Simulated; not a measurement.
# Lattice dynamics of MgO(001) slab, 2 layers, part 3 of 3

Aim: the vibrations of MgO(001) slab, 2 layers, their spectra, and whether the structure is stable.

DFT PBEsol, scalar-relativistic, plane waves, PAW; PAW set soft_1.

So far. Step 3 (Tight relaxation): The largest force component left is 0.071 meV/Å, within the tolerances set. Step 4 (Modes at Γ): Before it was imposed, the acoustic sum rule was missed by 4.4e-4 eV/Å² and the charge sum rule by 0.0034 e. Small misses are needed for a sound result but don't prove that mesh and cutoff are converged. The lowest optical mode is real, 215 cm⁻¹.

## Step 5: Response at finite wavevector

Stability and thermal properties need the whole zone. Linear response on a 4×4×1 q mesh gives force constants as far as a supercell of that size would, and the tensors from the zone-centre run are typed in so that the long-range dipole term is interpolated apart.

File input.yaml:

```yaml
crystal:
  lattice:
    - [2.0344611919, 2.0344611919, 0.0]
    - [-2.0344611919, 2.0344611919, 0.0]
    - [0.0, 0.0, 28.01000518]
  atoms:
    - { symbol: Mg, position: [0.0, 0.0, 0.2320661251] }
    - { symbol: Mg, position: [0.5, 0.5, 0.3072054638] }
    - { symbol: O, position: [0.5, 0.5, 0.2302099025] }
    - { symbol: O, position: [0.0, 0.0, 0.3090616865] }
  periodic: [true, true, false]
kpoints:
  mp_grid: { grid: [8, 8, 1] }
hamiltonian:
  xc: pbesol
  pseudopotentials: { kind: paw, paw: { folder: soft_1 }, xc_functional: pbe }
scf:
  occupations: { method: fixed }
output:
  eigenvalues: true
phonons:
  method: dfpt
  qmesh: [4, 4, 1]
  temperatures: { t_max: 1000, t_step: 50 }
  qpath:
    path: [[0.0, 0.0, 0.0], [0.0, 0.5, 0.0], [0.5, 0.5, 0.0], [0.0, 0.0, 0.0]]
    npoints: 10
  isolated: true
  non_analytic_term:
    high_frequency_dielectric_tensor: [[1.4118, 0.0, 0.0], [0.0, 1.4118, 0.0], [0.0, 0.0, 1.1406]]
    born_effective_charges:
      - { species: Mg, tensor: [[1.9954, 0.0, 0.0], [0.0, 1.9954, 0.0], [0.0, 0.0, 0.5115]] }
      - { species: Mg, tensor: [[1.9954, 0.0, 0.0], [0.0, 1.9954, 0.0], [0.0, 0.0, 0.5115]] }
      - { species: O, tensor: [[-1.9954, 0.0, 0.0], [0.0, -1.9954, 0.0], [0.0, 0.0, -0.5115]] }
      - { species: O, tensor: [[-1.9954, 0.0, 0.0], [0.0, -1.9954, 0.0], [0.0, 0.0, -0.5115]] }
    source: "zone-centre run at this cell"
```

The run is started by

```
$ dft run input.yaml --threads 8 --pin off --max-ram 16384MiB --backend cpu --events-out ev --progress --plain --runs-dir out
```

Numbers of over 12 decimals in the logs are rounded to 6 here.

Output:

```text
Warning: phonons: the dynamical matrix that this run interpolates holds no multipole term above the dipole-dipole one, and a site of this crystal is no centre of inversion, so its interpolated transverse optical and acoustic branches and sound speeds can stay off near Gamma, and the density of states and the thermodynamics with them. What a run solves at a wave vector of phonons.qpoints, Gamma apart, where the deck admits one, is free of this, and under fd what a larger phonons.supercell samples
[...]
Crystal: 4 atoms, lattice volume = 231.869 Å³
Basis set: ecut = 420 eV, 4521 PW (Γ), exchange–correlation on 40×40×384 points (8 copies of the dense FFT grid, shifted against one another)
Bands: 20, of which v1, the nominal top of the filled ones, is band 16 counted from 1 (15 counted from 0)
Symmetry: 16 space group operations
k-points: 15 of 64 (irreducible under 8 space group operations)
[...]
SCF iter   1: F=—  HF=-4955.006042 eV  |F-HF|=—  |Δ(HF+E_count)|=         —  Δρ=6.90e-2  dr2=1.35e1  ethr=3.10e-3  ⟨swp⟩=8.3  Hψ=1758  notcnv=0  defer=21
[...]
SCF iter  12: F=-4950.760388 eV  HF=-4950.760388 eV  |F-HF|=2.18e-11  |Δ(HF+E_count)|=  6.09e-11  Δρ=2.07e-8  dr2=1.15e-12  ethr=1.00e-12  ⟨swp⟩=17.5  Hψ=2610  notcnv=0
SCF 1 converged in 12 iterations: F = -4950.760388 eV  dr2 = 1.15e-12
[...]
NSCF: frozen V_eff on 15 k-points
[...]
DFPT response loops at q = (0, 0, 0) (fractional): preconditioner auto → none (the input reference at scf.mixing.eps_inf says where Resta's filter doesn't serve); β = 0.50; Broyden in place of MSR1
[...]
SCF converged after 12 iterations
Free energy (F): -4950.760388 eV
[...]
Internal energy: -4950.760388 eV  (E = F + TS)
E sigma→0 (E₀):  -4950.760388 eV
Fermi energy:    -5.278123 eV
[...]
--- Band table (eV; the first three rows and the last of 15) ---
  k-point 0: bands = [... 12 lower, -5.8577, -5.8577, -5.2781, -5.2781, -1.6662 (-1.6662°), -0.7954 (-0.7960°), 0.2427, 0.4488]
  k-point 1: bands = [... 12 lower, -5.9055, -5.8316, -5.8194, -5.2947, -1.2177 (-1.2177°), -0.5896 (-0.5900°), 0.5562, 0.7154]
  k-point 2: bands = [... 12 lower, -6.8471, -5.7584, -5.7433, -5.3447, -0.2281 (-0.2282°), -0.0089 (-0.0090°), 1.4460, 1.5090]
  k-point 14: bands = [... 12 lower, -7.3508, -7.3508, -5.8680, -5.8680, 4.0654, 4.0654, 4.7362, 4.7362]
  ° read free of the cell's end (the report's vacuum.weakly_bound_levels)
--- Phonons (Γ-DFPT): 8 representative perturbations + reference (Σ response iterations 29) ---
  ASR residual: 3.559e-4 → 0.000e0 eV/Å²; symmetrization residual: 3.531e-6 eV/Å²
[...]
ASR residual per site (eV/Å²): 2.67e-4 3.56e-4 2.14e-4 1.48e-4
[...]
--- Phonons (arbitrary-q DFPT): 6 irreducible q on the 4×4×1 mesh ---
  q = [0.0000, 0.0000, 0.0000] (star 1, of the zone-centre solve; hermiticity 6.53e-7, symmetrization 6.96e-13, taken by the last average 1.34e-6): -0.00 -0.00 0.00 215.34 215.34 288.26 471.40 488.54 488.54 504.66 504.66 550.52
  q = [0.0000, 0.2500, 0.0000] (star 4, 8 solved perturbations in 416 linear systems a pass and spin channel, the states on 64 of 64 k-point pairs; hermiticity 3.82e-7, symmetrization 6.67e-11, taken by the last average 1.08e-6): 115.37 173.48 253.91 258.89 328.66 337.81 411.43 412.30 456.13 464.60 595.94 677.57
[...]
q = [0.2500, 0.2500, 0.0000] (star 4, 12 solved perturbations on 36 of 64 k-point pairs; hermiticity 4.04e-7, symmetrization 8.57e-11, taken by the last average 9.16e-7): 150.32 258.16 260.91 295.32 348.93 368.40 387.40 411.81 524.12 538.07 547.20 611.52
[...]
sum rule: each row above includes the acoustic sum rule's correction from the zone centre's row sums; it moved no ω² by more than (2.00 cm⁻¹)²
  mesh force constants: q→R imaginary residual 1.75e-18; ASR residual 3.559e-4 → 0.000e0 eV/Å²; symmetrization residual 5.329e-15 eV/Å²
  interpolated dispersion: 31 rows × 12 modes
  density of states and harmonic sums: on the 24×24×1 q-mesh, interpolated from the force constants of a 4×4×1 supercell (with the dipole–dipole term of supplied tensors)
  largest difference from the sums on the solved wave vectors: F 4.12e-2 eV, S 5.70e-5 and C_V 1.56e-5 eV/K
  zero-point energy: 0.288006 eV/cell   skipped modes (ω ≤ 0): 3   left out of the sums: 4.34e-4 of the cell's modes: C_V's classical limit lies that fraction below 3 k_B per atom; for a crystal, a wire or a layer, F and S can be off by more, and a phonons.interpolated_qmesh denser along its periods is the remedy for the sampling
```

Elapsed: 2 min, on 8 threads of Arm Neoverse V2, shared host; peak memory 1.2 GiB.

This step gave:

```
sum-rule residual before enforcement                    : 3.56e-4 eV/Å²
lowest frequency on the path                            : 0 cm⁻¹
highest frequency on the path or at a solved wavevector : 680.8 cm⁻¹
mean frequency                                          : 386.6 cm⁻¹
lowest mode on the q mesh (acoustic modes at Γ apart)   : 115.4 cm⁻¹
zero-point energy per atom                              : 72 meV
heat capacity at 300 K                                  : 18.59 J/(mol atoms K)
vibrational entropy at 300 K                            : 15.27 J/(mol atoms K)
```

Frequencies (cm⁻¹) solved at each irreducible wavevector; negative means imaginary. Frequencies by wavevector, by row:

| q in reciprocal lattice units | star | mode 1 | mode 2 | mode 3 | mode 4 | mode 10 | mode 11 | mode 12 |
| --- | --- | --- | --- | --- | --- | --- | --- | --- |
| 0 0 0 | 1 | 0 | 0 | 0 | 215.3 | 504.7 | 504.7 | 550.5 |
| 0 0.25 0 | 4 | 115.4 | 173.5 | 253.9 | 258.9 | 464.6 | 595.9 | 677.6 |
| 0 -0.5 0 | 2 | 254 | 254 | 298.7 | 298.7 | 513.7 | 599.2 | 599.2 |
| 0.25 0.25 0 | 4 | 150.3 | 258.2 | 260.9 | 295.3 | 538.1 | 547.2 | 611.5 |
| 0.25 -0.5 0 | 4 | 238.5 | 238.5 | 277.4 | 277.4 | 506.2 | 580.5 | 580.5 |
| -0.5 -0.5 0 | 1 | 227.8 | 227.8 | 271.7 | 271.7 | 558 | 586.2 | 586.2 |

Interpolated from a 4×4×1 q mesh, with the LO-TO term (at Γ the limit along the path; where Γ stands inside the path, tables give the limit on arrival). The phonon branches at the labelled points (cm⁻¹):

| point | branch 1 | branch 2 | branch 3 | branch 4 | branch 9 | branch 10 | branch 11 | branch 12 |
| --- | --- | --- | --- | --- | --- | --- | --- | --- |
| Γ | 0 | 0 | 0 | 215 | 488 | 505 | 505 | 550 |
| halfway | 115 | 174 | 254 | 259 | 456 | 465 | 596 | 678 |
| X | 254 | 254 | 299 | 299 | 514 | 514 | 599 | 599 |
| halfway | 238 | 238 | 277 | 277 | 506 | 506 | 580 | 580 |
| M | 228 | 228 | 272 | 272 | 558 | 558 | 586 | 586 |
| halfway | 150 | 258 | 261 | 295 | 524 | 538 | 547 | 612 |
| Γ | 0 | 0 | 0 | 215 | 488 | 505 | 505 | 550 |

Tetrahedra on a 24×24×1 mesh, mean over bins of 10 cm-1. Interpolated from a 4×4×1 q mesh. The phonon density of states by wavenumber; read off at these points:

| wavenumber (cm⁻¹) | phonon density of states (1/cm⁻¹/cell) |
| --- | --- |
| 5 | 6.9e-4 |
| 25 | 0.00168 |
| 55 | 0.00267 |
| 75 | 0.00329 |
| 95 | 0.004 |
| 125 | 0.00518 |
| 145 | 0.00605 |
| 165 | 0.00712 |
| 195 | 0.00958 |
| 215 | 0.0146 |
| 235 | 0.0242 |
| 255 | 0.0523 |
| 265 | 0.0365 |
| 285 | 0.0371 |
| 295 | 0.0469 |
| 305 | 0.0246 |
| 325 | 0.0355 |
| 335 | 0.0266 |
| 355 | 0.0187 |
| 385 | 0.0132 |
| 405 | 0.0234 |
| 425 | 0.0321 |
| 445 | 0.0339 |
| 455 | 0.0326 |
| 475 | 0.0174 |
| 495 | 0.0304 |
| 525 | 0.0188 |
| 545 | 0.0107 |
| 565 | 0.0148 |
| 575 | 0.0492 |
| 595 | 0.0181 |
| 615 | 0.00799 |
| 635 | 0.00737 |
| 665 | 0.0108 |
| 685 | 1.4e-4 |

The partial phonon density of states has structure finer than the step of the table below, so its rows give means over 25 cm⁻¹, whole bins alone (the curve runs from -10 to 725 cm⁻¹). Peaks (cm⁻¹: height): Mg 253.4: 0.0329, 433.6: 0.0207, 498.3: 0.0135; O 271.9: 0.0303, 442.9: 0.0157, 512.2: 0.0174, 576.9: 0.0431.

Phonopy on the run's constants, 19x19x1 mesh, Gaussian sigma 5.2 cm-1. Interpolated from a 4×4×1 q mesh. Table of partial phonon density of states by wavenumber; means over each step; values in 1/cm⁻¹/cell:

| wavenumber (cm⁻¹) | Mg | O |
| --- | --- | --- |
| 25 | 9.5e-4 | 6.3e-4 |
| 50 | 0.00121 | 8.0e-4 |
| 75 | 0.00198 | 0.00131 |
| 100 | 0.00242 | 0.00161 |
| 125 | 0.00330 | 0.00217 |
| 150 | 0.00406 | 0.00255 |
| 175 | 0.00424 | 0.00243 |
| 200 | 0.00745 | 0.00346 |
| 225 | 0.0168 | 0.00424 |
| 250 | 0.0288 | 0.00653 |
| 275 | 0.0212 | 0.0251 |
| 300 | 0.0187 | 0.0141 |
| 325 | 0.0170 | 0.0107 |
| 350 | 0.0142 | 0.00795 |
| 375 | 0.00899 | 0.00622 |
| 400 | 0.00825 | 0.0111 |
| 425 | 0.0167 | 0.0140 |
| 450 | 0.0172 | 0.0145 |
| 475 | 0.00948 | 0.0122 |
| 500 | 0.0120 | 0.0153 |
| 525 | 0.00553 | 0.0140 |
| 550 | 0.00364 | 0.0118 |
| 575 | 0.00521 | 0.0309 |
| 600 | 0.00356 | 0.0124 |
| 625 | 0.00198 | 0.00528 |
| 650 | 0.00219 | 0.00445 |
| 675 | 0.00171 | 0.00311 |
| 700 | 4.4e-4 | 7.6e-4 |

Harmonic thermodynamic functions per atom, from the density of states. Interpolated from a 4×4×1 q mesh. Thermodynamic functions, by row:

| T (K) | F_vib (meV/atom) | S (J/mol-atom/K) | C_V (J/mol-atom/K) |
| --- | --- | --- | --- |
| 0 | 72 | 0 | 0 |
| 100 | 71.27 | 2.265 | 5.03 |
| 200 | 65.76 | 8.654 | 13.82 |
| 300 | 53.3 | 15.27 | 18.59 |
| 400 | 34.42 | 20.99 | 20.98 |
| 500 | 10.1 | 25.82 | 22.27 |
| 600 | -18.86 | 29.95 | 23.03 |
| 700 | -51.81 | 33.54 | 23.51 |
| 800 | -88.25 | 36.71 | 23.83 |
| 900 | -127.8 | 39.53 | 24.05 |
| 1000 | -170.1 | 42.07 | 24.22 |

Symmetry leaves 6 wavevectors to solve. The lowest mode among them, the acoustic zeros apart, lies at q = (0, 0.25, 0) and is real, 115 cm⁻¹.

## Step 6: Results

| Item | Value |
| --- | --- |
| space group after relaxation (within 0.01 Å) | P4/nmm |
| area per atom | 2.07 Å² |
| gap on the k-mesh | 3.61 eV |
| highest optical mode at the zone centre (no LO-TO term) | 551 cm⁻¹ |
| lowest optical zone-centre mode | 215 cm⁻¹ |
| largest Born charge (third of the trace) | 1.50 e |
| lowest mode on the q mesh (acoustic modes at Γ apart) | 115 cm⁻¹ |
| highest frequency on the path or at a solved wavevector | 681 cm⁻¹ |
| zero-point energy per atom | 72 meV |
| heat capacity at 300 K | 18.6 J/(mol atoms K) |
| vibrational entropy at 300 K | 15.3 J/(mol atoms K) |
| imaginary modes on the 4×4×1 q mesh | none |

**Reading.** The structure is a minimum as far as tested: no mode is imaginary at the 6 irreducible wavevectors of the 4×4×1 mesh, and the softest away from the acoustic zeros lies at 115 cm⁻¹. Without the field, the optical modes at Γ span 215 to 551 cm⁻¹. The strongest infrared line is at 488 cm⁻¹. In a sheet or slab the interpolated bending branch near Γ is rough, since the rotational sum rule isn't imposed. Dielectric tensors refer to the cell with its vacuum. The PAW files were made for PBE and serve the other functionals too. The starting cell was built on a prototype and not taken from a measurement. These are harmonic frequencies at zero temperature: anharmonic shifts, linewidths and thermal expansion are left out.

[Logs are printed without paths, hosts, clocks, repeated set-up lines and the standing remarks that a program may print on its own settings, such as how far it seeks lower states.]

[Hosts, paths, dates, database ids (printed as entryN), source tags and the programs' standing remarks are cut or masked in the printed files.]
